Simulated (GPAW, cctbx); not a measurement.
# How far are the atoms of Mn3CuN from free atoms?

Question: by how much does bonding change the X-ray structure factors of Mn3CuN, and what does a routine refinement make of it?

The structure was built from the perovskite structure type, with a starting volume within about 10 % of a database entry's, and then relaxed; it need not be the stable form. All numbers below are calculated.

### 1. Relax the structure

The density hangs on the geometry, so cell and atoms are relaxed first, with the symmetry held. The cutoff is set higher than for the density because stress converges slowly with plane waves.

Settings: GPAW 26.7.0, PBE, 900 eV, 5×5×5 k-points, Fermi–Dirac width 0.1 eV, spin-polarised, BFGS to 0.03 eV/Å.

```text
cell
1.0
     3.718410097    0.000000000    0.000000000
     0.000000000    3.718410097    0.000000000
     0.000000000    0.000000000    3.718410097
Cu N Mn
1 1 3
Direct
0.000000000 0.000000000 0.000000000
0.500000000 0.500000000 0.500000000
0.000000000 0.500000000 0.500000000
0.500000000 0.000000000 0.500000000
0.500000000 0.500000000 0.000000000
```

```console
$ OMP_NUM_THREADS=1 mpirun -n 4 gpaw python run.py > gpaw.log
```

```text
BFGS:    0      -41.467163        0.737264
BFGS:    1      -41.489414        0.652888
BFGS:    2      -41.595964        0.275129
BFGS:    3      -41.624326        0.012870
cell  3.8327 3.8327 3.8327  90.00 90.00 90.00
volume 56.301 A^3, largest force 0.000 eV/A, largest stress 0.18 GPa
```

After 3 steps the volume has changed by +9.5 % and the energy by -0.157 eV; the largest stress left is 0.18 GPa. It took 3.6 min on 4 cores of Arm Neoverse N1 (shared host), peak memory 1.1 GiB.

Relaxed structure: Pm-3m (no. 221), a = 3.8327 Å, b = 3.8327 Å, c = 3.8327 Å, α = 90.00°, β = 90.00°, γ = 90.00°.

```csv
atom,mult.,x,y,z
Cu1,1,0,0,0
Mn1,3,0,1/2,1/2
N1,1,1/2,1/2,1/2
```

### 2. The all-electron density

X-rays see the whole electron density, so the PAW density is rebuilt with its core regions. Subtracting spherical free atoms from the same code cancels the cores and leaves the deformation density Δρ, the part due to bonding.

Settings: PBE, 550 eV, 6×6×6 k-points, Fermi–Dirac width 0.1 eV, spin-polarised; primitive cell of 5 atoms.

```console
$ OMP_NUM_THREADS=1 mpirun -n 4 gpaw python run.py > gpaw.log
```

```text
|iter:   1|       0s |  -49.319384 | +0.49 |       | +12.0173|
|iter:   2|       3s |  -41.689891 | -0.75 | -0.61 | +11.7707|
|iter:   3|       7s |  -41.276695 | -2.50 | -1.06 | +11.6509|
...
|iter:  13|      40s |  -41.174770c| -5.79 | -3.40 |  +7.2100|
|iter:  14|      43s |  -41.174745c| -5.90 | -3.72 |  +7.2013|
|iter:  15|      47s |  -41.174741c| -7.75c| -4.63c|  +7.2005|
```

```text
grid (42, 42, 42)  electrons 111.000  moved by bonding 0.719 e
deformation density beyond 0.5 A of the nuclei: max 0.131, min -0.216 e/A^3
atom        x       y       z   Voronoi charge  moment
Cu1    0.0000  0.0000  0.0000      0.174       0.17
Mn2    0.0000  0.5000  0.5000      0.050       2.35
Mn3    0.5000  0.0000  0.5000      0.050       2.35
Mn4    0.5000  0.5000  0.0000      0.050       2.35
N 5    0.5000  0.5000  0.5000     -0.323      -0.07
mean inner potential of superposed free atoms 24.945 V
total magnetic moment 7.201 muB
```

Deformation density in a plane through the shortest contact of the Mn atom at the origin, in 0.01 e/Å³ (clipped at ±99); x from -1.6 to 3.5 Å, y from 2.4 down to -2.4 Å:

```text
  1   1  -1  -9   .   . -14  -4   1   1   1   1   2   0  -7   .
  1   2   1  -2  -7  -8  -4   1   2   1   0   1   1   1  -1  -6
  0   0   1   2   1   1   1   2   1   0   0   0   0   1   2   1
  0   0   0   1   1   1   1   0   0   0   0   0   0   0   0   1
  6   3  -1  -2  -1  -1  -2  -1   1   5   6   6   4   0  -2  -2
 10   7   0  -3   9   .   2  -4   6   9   .  10   7   3  -5   8
  .  11   1 -19   .   .   .  -6   9  12   .   .  12   6 -12   .
 10   7   0  -3   9   .   2  -4   6   9   .  10   7   3  -5   8
  6   3  -1  -2  -1  -1  -2  -1   1   5   6   6   4   0  -2  -2
  0   0   0   1   1   1   1   0   0   0   0   0   0   0   0   1
  0   0   1   2   1   1   1   2   1   0   0   0   0   1   2   1
  1   2   1  -2  -7  -8  -4   1   2   1   0   1   1   1  -1  -6
  1   1  -1  -9   .   . -14  -4   1   1   1   1   2   0  -7   .
```

Atoms in or within 0.15 Å of the plane: Mn (0.0, 0.0), N (1.9, 0.0) Å. Dots mark points within about 0.45 Å of a nucleus; large values next to them are atomic features.

N gains most (-0.32 e) and Cu loses most (+0.17 e); N is the most electronegative element, but the order of the others doesn't follow electronegativity. Such charges fall far short of formal ones, since overlapping free atoms already put density on their neighbours. Along the shortest contact from the Mn atom at the map's origin, Mn–N at 1.92 Å, Δρ is +0.04 e/Å³ at the midpoint and highest, +0.13, 1.38 Å from Mn (points within 0.5 Å of a nucleus left out): little sits at the middle, as in a polar contact, whose build-up shifts to the more electronegative atom. At the midpoints of other shortest contacts it is +0.02 (Cu–Mn, 2.71 Å), 0.00 (Mn–Mn, 2.71 Å) and +0.01 (Cu–N, 3.32 Å) e/Å³. Point values carry grid noise of about 0.01 e/Å³. The cell's moment is 7.20 μB; the largest inside an atomic sphere is 2.35 μB. The run needed 15 iterations, 67 s.

### 3. From the density to structure factors

The Fourier components of Δρ, added to those of the free atoms, give the static X-ray structure factors; the Mott–Bethe relation turns them into the Fourier components V of the potential that fast electrons feel.

```text
static structure factors of the conventional cell: F in electrons, V (Mott-Bethe) in volts
   h  k  l      d  |F| table  |F| free   |F| DFT   change   |V| free  |V| DFT  change %
   0  1  0  3.8327     1.128     1.172     1.523    0.351     2.186    1.766    -19.2
   0  1  1  2.7101     9.373     9.283     9.254   -0.029     1.027    1.044      1.7
   1  1  1  2.2128    72.875    72.435    72.025   -0.410     9.792    9.956      1.7
   0  2  0  1.9164    76.026    75.588    75.503   -0.085    10.587   10.613      0.2
   0  2  1  1.7140     0.809     0.738     0.514   -0.224     0.894    0.840     -6.0
   1  2  1  1.5647     6.983     6.921     6.891   -0.030     0.813    0.819      0.7
   0  2  2  1.3551    61.595    61.456    61.416   -0.040     7.406    7.412      0.1
   1  2  2  1.2776     1.077     1.034     0.975   -0.059     0.536    0.528     -1.5
   0  3  0  1.2776     1.077     1.034     1.117    0.083     0.536    0.547      2.1
   0  3  1  1.2120     5.718     5.699     5.590   -0.109     0.634    0.647      2.1
   1  3  1  1.1556    50.063    50.032    50.043    0.011     5.106    5.105     -0.0
   2  2  2  1.1064    52.562    52.581    52.550   -0.030     5.822    5.825      0.1
   0  3  2  1.0630     1.001     0.972     1.067    0.095     0.365    0.374      2.4
   1  3  2  1.0243     4.917     4.914     4.883   -0.032     0.520    0.523      0.5
```

The largest X-ray change is -0.41 e on 111, 0.6 % of |F|. For electrons V goes as (Z − F)/g², and among components above 0.1 V the largest relative change is this: |V| of 010 moves by -19.2 % (2.19 to 1.77 V) against +29.9 % in |F|. The last three rows change by 0.10 e or less, against 0.41 e at the top: the effect is concentrated at low angle. The tabulated Hartree–Fock atoms differ from the free DFT atoms by up to 0.44 e, so the choice of reference atom matters too.

### 4. Refining ordinary atoms against data with bonding

Routine crystallography fits spherical atoms. To see the bias, intensities are simulated from tabulated atoms plus the DFT change ΔF, so that bonding alone can misfit (2552 reflections of the full sphere, merged to the counts below, to 0.45 Å, 0.5 % proportional noise plus counting noise, assumed isotropic U as listed, Δρ smeared by the mean U) and refined with cctbx over different ranges.

| range | data | R1 | GooF | U Cu1 (true 0.01) | U Mn1 (true 0.0106) | U N1 (true 0.0151) | largest shift (Å) | Δρ max, min (e/Å³) |
| --- | --- | --- | --- | --- | --- | --- | --- | --- |
| all data | 93 | 0.0044 | 1.50 | 0.0100 | 0.0106 | 0.0151 | 0.0000 | 0.21, -0.30 |
| low resolution, d > 0.84 | 21 | 0.0043 | 2.53 | 0.0099 | 0.0104 | 0.0149 | 0.0000 | 0.08, -0.10 |
| high order, d < 0.75 | 65 | 0.0043 | 1.10 | 0.0100 | 0.0106 | 0.0152 | 0.0000 | 0.23, -0.27 |
| occupancies free, d > 0.7 | 32 | 0.0034 | 1.68 | 0.0098 | 0.0106 | 0.0160 | 0.0000 | 0.05, -0.16 |

With all data GooF is 1.50, so the misfit of spherical atoms stands above the noise; the top residual peak lies 0.00 Å from N and 1.92 Å from Mn, on the atom. No U is off by more than 3 s.u. at low resolution. Symmetry fixes every coordinate, so the shifts are zero by construction. With Cu1 held at 1 and the scale free, the other occupancies refine to Mn1 1.007(0.002) and N1 1.029(0.010), on sites that are all full: they absorb part of the misfit, and only ratios to the fixed site mean anything.

### 5. Answer

Bonding moves 0.72 e in the primitive cell of Mn3CuN and changes the structure factors of the conventional cell in the table above by at most 0.41 e (111, 0.6 %), and among reflections above 2 % of the strongest by up to 1.9 % (031). The shortest bond, Mn–N, has Δρ = +0.04 e/Å³ at its midpoint, low for a shared bond; with the charge transfer this is a polar contact. With all data GooF is 1.50, so the misfit of spherical atoms stands above the noise. Limits: static density, frozen cores, no spin–orbit coupling; a ferromagnetic start is the only order tried, and the real ground state may be antiferromagnetic or insulating; no Hubbard U on Cu and Mn.

[Outputs are excerpts: Python notices, other lines and further rows are left out; steps that failed or that the build refused (PBEsol, TPSS) are not shown.]

[Logs are printed without paths, hosts, clocks, repeated set-up lines and the standing remarks that a program may print on its own settings, such as how far it seeks lower states.]
